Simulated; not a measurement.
# Residual resistivity of an alloy: Ta(100) with 4 layers of random Ta-Ru, 2x2, part 2 of 2

Wanted: resistance against the alloy's length, first Ta(100) with 4 layers of random Ta-Ru, 2x2.

unnamed code; plane-wave DFT, PBE, PAW files; ballistic transport by layer matching (Landauer), zero bias; PAW set soft_1.

So far. Step 3 (With 8 alloy layers): Over the solved energies the transmission per spin lies between 2.37 and 2.57, out of 10.3 channels of the lead on average (up to 10.5).

## 4. With 12 alloy layers

In 12 layers a share of 0.75 of the sites is given to Ru at random. A fresh draw is used; the growth of the resistance with length is what counts.

System of this step: Ta(100) with 12 layers of random Ta-Ru, 2x2. The cell holds 88 atoms: 52 Ta and 36 Ru. Its edges and angles: a = 6.605 Å, b = 6.605 Å, c = 36.328 Å, α = 90.0°, β = 90.0°, γ = 90.0°. It derives from Ta. Regions: lead, 40 atoms (40 Ta); scattering region, 48 atoms (36 Ru and 12 Ta). The structure is stacked along c, and the current runs across the ab planes.

input.yaml

```yaml
crystal:
  lattice:
    - [6.60512, 0.0, 0.0]
    - [0.0, 6.60512, 0.0]
    - [0.0, 0.0, 36.32816]
  atoms:
    - { symbol: Ta, position: [0.0, 0.0, 0.0227272727] }
    - { symbol: Ta, position: [0.0, 0.5, 0.0227272727] }
    - { symbol: Ta, position: [0.5, 0.0, 0.0227272727] }
    - { symbol: Ta, position: [0.5, 0.5, 0.0227272727] }
    - { symbol: Ta, position: [0.25, 0.25, 0.0681818182] }
    - { symbol: Ta, position: [0.25, 0.75, 0.0681818182] }
    - { symbol: Ta, position: [0.75, 0.25, 0.0681818182] }
    - { symbol: Ta, position: [0.75, 0.75, 0.0681818182] }
    - { symbol: Ta, position: [0.0, 0.0, 0.1136363636] }
    - { symbol: Ta, position: [0.0, 0.5, 0.1136363636] }
    - { symbol: Ta, position: [0.5, 0.0, 0.1136363636] }
    - { symbol: Ta, position: [0.5, 0.5, 0.1136363636] }
    - { symbol: Ta, position: [0.25, 0.25, 0.1590909091] }
    - { symbol: Ta, position: [0.25, 0.75, 0.1590909091] }
    - { symbol: Ta, position: [0.75, 0.25, 0.1590909091] }
    - { symbol: Ta, position: [0.75, 0.75, 0.1590909091] }
    - { symbol: Ta, position: [0.0, 0.0, 0.2045454545] }
    - { symbol: Ta, position: [0.0, 0.5, 0.2045454545] }
    - { symbol: Ta, position: [0.5, 0.0, 0.2045454545] }
    - { symbol: Ta, position: [0.5, 0.5, 0.2045454545] }
    - { symbol: Ru, position: [0.25, 0.25, 0.25] }
    - { symbol: Ru, position: [0.25, 0.75, 0.25] }
    - { symbol: Ru, position: [0.75, 0.25, 0.25] }
    - { symbol: Ru, position: [0.75, 0.75, 0.25] }
    - { symbol: Ru, position: [0.0, 0.0, 0.2954545455] }
    - { symbol: Ru, position: [0.0, 0.5, 0.2954545455] }
    - { symbol: Ta, position: [0.5, 0.0, 0.2954545455] }
    - { symbol: Ru, position: [0.5, 0.5, 0.2954545455] }
    - { symbol: Ru, position: [0.25, 0.25, 0.3409090909] }
    - { symbol: Ru, position: [0.25, 0.75, 0.3409090909] }
    - { symbol: Ru, position: [0.75, 0.25, 0.3409090909] }
    - { symbol: Ru, position: [0.75, 0.75, 0.3409090909] }
    - { symbol: Ru, position: [0.0, 0.0, 0.3863636364] }
    - { symbol: Ta, position: [0.0, 0.5, 0.3863636364] }
    - { symbol: Ru, position: [0.5, 0.0, 0.3863636364] }
    - { symbol: Ru, position: [0.5, 0.5, 0.3863636364] }
    - { symbol: Ru, position: [0.25, 0.25, 0.4318181818] }
    - { symbol: Ru, position: [0.25, 0.75, 0.4318181818] }
    - { symbol: Ru, position: [0.75, 0.25, 0.4318181818] }
    - { symbol: Ru, position: [0.75, 0.75, 0.4318181818] }
    - { symbol: Ru, position: [0.0, 0.0, 0.4772727273] }
    - { symbol: Ru, position: [0.0, 0.5, 0.4772727273] }
    - { symbol: Ru, position: [0.5, 0.0, 0.4772727273] }
    - { symbol: Ta, position: [0.5, 0.5, 0.4772727273] }
    - { symbol: Ta, position: [0.25, 0.25, 0.5227272727] }
    - { symbol: Ru, position: [0.25, 0.75, 0.5227272727] }
    - { symbol: Ta, position: [0.75, 0.25, 0.5227272727] }
    - { symbol: Ta, position: [0.75, 0.75, 0.5227272727] }
    - { symbol: Ru, position: [0.0, 0.0, 0.5681818182] }
    - { symbol: Ru, position: [0.0, 0.5, 0.5681818182] }
    - { symbol: Ru, position: [0.5, 0.0, 0.5681818182] }
    - { symbol: Ru, position: [0.5, 0.5, 0.5681818182] }
    - { symbol: Ru, position: [0.25, 0.25, 0.6136363636] }
    - { symbol: Ru, position: [0.25, 0.75, 0.6136363636] }
    - { symbol: Ru, position: [0.75, 0.25, 0.6136363636] }
    - { symbol: Ru, position: [0.75, 0.75, 0.6136363636] }
    - { symbol: Ta, position: [0.0, 0.0, 0.6590909091] }
    - { symbol: Ta, position: [0.0, 0.5, 0.6590909091] }
    - { symbol: Ru, position: [0.5, 0.0, 0.6590909091] }
    - { symbol: Ta, position: [0.5, 0.5, 0.6590909091] }
    - { symbol: Ru, position: [0.25, 0.25, 0.7045454545] }
    - { symbol: Ta, position: [0.25, 0.75, 0.7045454545] }
    - { symbol: Ru, position: [0.75, 0.25, 0.7045454545] }
    - { symbol: Ru, position: [0.75, 0.75, 0.7045454545] }
    - { symbol: Ta, position: [0.0, 0.0, 0.75] }
    - { symbol: Ru, position: [0.0, 0.5, 0.75] }
    - { symbol: Ta, position: [0.5, 0.0, 0.75] }
    - { symbol: Ru, position: [0.5, 0.5, 0.75] }
    - { symbol: Ta, position: [0.25, 0.25, 0.7954545455] }
    - { symbol: Ta, position: [0.25, 0.75, 0.7954545455] }
    - { symbol: Ta, position: [0.75, 0.25, 0.7954545455] }
    - { symbol: Ta, position: [0.75, 0.75, 0.7954545455] }
    - { symbol: Ta, position: [0.0, 0.0, 0.8409090909] }
    - { symbol: Ta, position: [0.0, 0.5, 0.8409090909] }
    - { symbol: Ta, position: [0.5, 0.0, 0.8409090909] }
    - { symbol: Ta, position: [0.5, 0.5, 0.8409090909] }
    - { symbol: Ta, position: [0.25, 0.25, 0.8863636364] }
    - { symbol: Ta, position: [0.25, 0.75, 0.8863636364] }
    - { symbol: Ta, position: [0.75, 0.25, 0.8863636364] }
    - { symbol: Ta, position: [0.75, 0.75, 0.8863636364] }
    - { symbol: Ta, position: [0.0, 0.0, 0.9318181818] }
    - { symbol: Ta, position: [0.0, 0.5, 0.9318181818] }
    - { symbol: Ta, position: [0.5, 0.0, 0.9318181818] }
    - { symbol: Ta, position: [0.5, 0.5, 0.9318181818] }
    - { symbol: Ta, position: [0.25, 0.25, 0.9772727273] }
    - { symbol: Ta, position: [0.25, 0.75, 0.9772727273] }
    - { symbol: Ta, position: [0.75, 0.25, 0.9772727273] }
    - { symbol: Ta, position: [0.75, 0.75, 0.9772727273] }
kpoints:
  mp_grid: { grid: [4, 4, 1] }
hamiltonian:
  xc: pbe
  pseudopotentials: { kind: paw, paw: { folder: soft_1 } }
scf:
  occupations: { method: fermi_dirac, width: 0.1 }
output:
  transmission: { leads: [[0, 4]], kmesh: [8, 8], e_range: [-0.05, 0.05], de: 0.05 }
  write_potential: true
  write_density: true
  volumetric_format: npy
```

Started as:

```console
$ dft run input.yaml --threads 4 --pin off --max-ram 15360MiB --backend cpu --events-out ev --progress --plain --runs-dir out
```

Numbers of over 12 decimals in the logs are rounded to 6 here.

Log:

```text
[...]
Crystal: 88 atoms, lattice volume = 1584.911 Å³
Basis set: ecut = 420 eV, 30897 PW (Γ)
Bands: 752, of which v1, the nominal top of the filled ones, is band 626 counted from 1 (625 counted from 0)
Symmetry: 1 space group operations
[...]
k-points: 10 of 16 (time reversal used)
[...]
SCF iter   1: F=—  HF=-728539.527803 eV  |F-HF|=—  |Δ(HF+E_count)|=         —  Δρ=2.92e-1  dr2=4.53e4  ethr=3.10e-3  ⟨swp⟩=4.6  Hψ=28394  notcnv=0
[...]
SCF iter  13: F=-728145.182443 eV  HF=-728145.182443 eV  |F-HF|=1.02e-8  |Δ(HF+E_count)|=   8.03e-9  Δρ=5.91e-7  dr2=1.22e-8  ethr=7.53e-12  ⟨swp⟩=1.0  Hψ=18446  notcnv=0
SCF 1 converged in 13 iterations: F = -728145.182443 eV  dr2 = 1.22e-8
[...]
transmission: 243 of 2346 steps passed
transmission: 477 of 2346 steps passed
[...]
transmission: 2346 of 2346 steps passed
SCF converged after 13 iterations
Free energy (F): -728145.182443 eV
[...]
Internal energy: -728140.452943 eV  (E = F + TS)
E sigma→0 (E₀):  -728142.817693 eV
Entropy (-TS):   -4.729500 eV (-53.744 meV/atom)
Fermi energy:    17.822601 eV
[...]
--- Band table (eV; the first three rows and the last of 10) ---
  k-point 0: bands = [... 622 lower, 18.0268, 18.0492, 18.0574, 18.0596, 18.0627, 18.0767, 18.1172, 18.1337, ... 122 higher]
  k-point 1: bands = [... 622 lower, 17.9146, 17.9254, 17.9355, 17.9467, 17.9675, 17.9790, 17.9912, 18.0012, ... 122 higher]
  k-point 2: bands = [... 622 lower, 17.7403, 17.7513, 17.7574, 17.7790, 17.7881, 17.8063, 17.8086, 17.8380, ... 122 higher]
  k-point 9: bands = [... 622 lower, 17.6784, 17.6811, 17.6861, 17.6880, 17.7006, 17.7232, 17.7236, 17.7295, ... 122 higher]
--- Transmission ---
  basis      : 377 plane waves across, 69 finite elements along
  points     : 34, standing for a mesh of 8 x 8
[...]
channels       : 1.048438e1 a spin
[...]
junction   : crystal 0 to crystal 0, 0.70 to 35.37 Å
    transmission   : 1.916457e0 a spin
[...]
```

Wall time 50 min (4 threads of Arm Neoverse V1, shared host); peak memory 9.5 GiB; 2.9 h of CPU time.

This step gave:

```yaml
free_energy: -728145.1824 eV
energy_at_zero_smearing: -728142.8177 eV
fermi_energy: 17.82 eV
transmission_per_spin_nearest_the_fermi_level: 1.916
step_of_the_lead_s_potential: 16.6 meV
```

Per spin. Table of transmission, zone mean by energy, zero at the Fermi level:

```csv
energy (eV),"transmission, zone mean"
-0.0500,2.07
0.0000,1.92
0.0500,1.94
```

Over the solved energies the transmission per spin lies between 1.92 and 2.07, out of 10.3 channels of the lead on average (up to 10.5).

## 5. Resistance against length

This step: plane-wave DFT, PBE, PAW files; ballistic transport by layer matching (Landauer), zero bias; residual resistivity from the slope of the area resistance, atoms on the host's lattice; PAW set soft_1.

This step gave:

* resistivity: 78.61 µΩ cm
* intercept: 0.7335 fΩ m²
* scatter about the fit: 0.02524 fΩ m²

Resistance, by row:

```csv
run,length (Å),T,channels N,RA (fΩ m²)
n4,6.605,3.089,10.19,1.271
n8,13.21,2.467,10.32,1.736
n12,19.82,1.973,10.34,2.309
```

Table of area resistance by length of the alloy:

```csv
length of the alloy (Å),area resistance (fΩ m²)
6.61,1.27
13.21,1.74
19.82,2.31
```

The area resistance goes from 1.3 to 2.3 fΩ m² between 6.6 and 19.8 Å, a slope of 79 µΩ cm.

By hand from the end points: (2.309 − 1.271) fΩ m² / (19.82 − 6.61) Å = 79 µΩ cm, since 1 fΩ m² per Å is 1000 µΩ cm.

## 6. Summary of results

| Item | Value |
| --- | --- |
| resistivity from the slope | 78.6 µΩ cm |
| area resistance over 6.61 Å | 1.27 fΩ m² |
| area resistance over 13.2 Å | 1.74 fΩ m² |
| area resistance over 19.8 Å | 2.31 fΩ m² |

What this shows: The slope gives 79 µΩ cm. The points scatter by 0.025 fΩ m² about the line, with one random draw a length in a 2x2 cell, so the slope is a rough value. The lead's own channel count moves between the runs (10.2, 10.3 and 10.3), which shifts RA and the slope too. Read with a model of isotropic scattering on a spherical Fermi surface and the lead's 1.8×10¹⁵ S/m², this slope means a mean free path near 5.3 Å (a rough figure, since the alloy's own channel count differs); over these lengths the model's slope is within 3 % of its bulk resistivity, though a free path of a few ångströms strains the picture. The atoms sit on the host's lattice, so scattering by size misfit is left out. With 75 % of Ru, whose own structure is another, this is a hypothetical phase. Spin-orbit coupling is left out, which matters for Ta.

[Logs are printed without paths, hosts, clocks, repeated set-up lines and the standing remarks that a program may print on its own settings, such as how far it seeks lower states.]

[Hosts, paths, dates, database ids (printed as entryN), source tags and the programs' standing remarks are cut or masked in the printed files.]
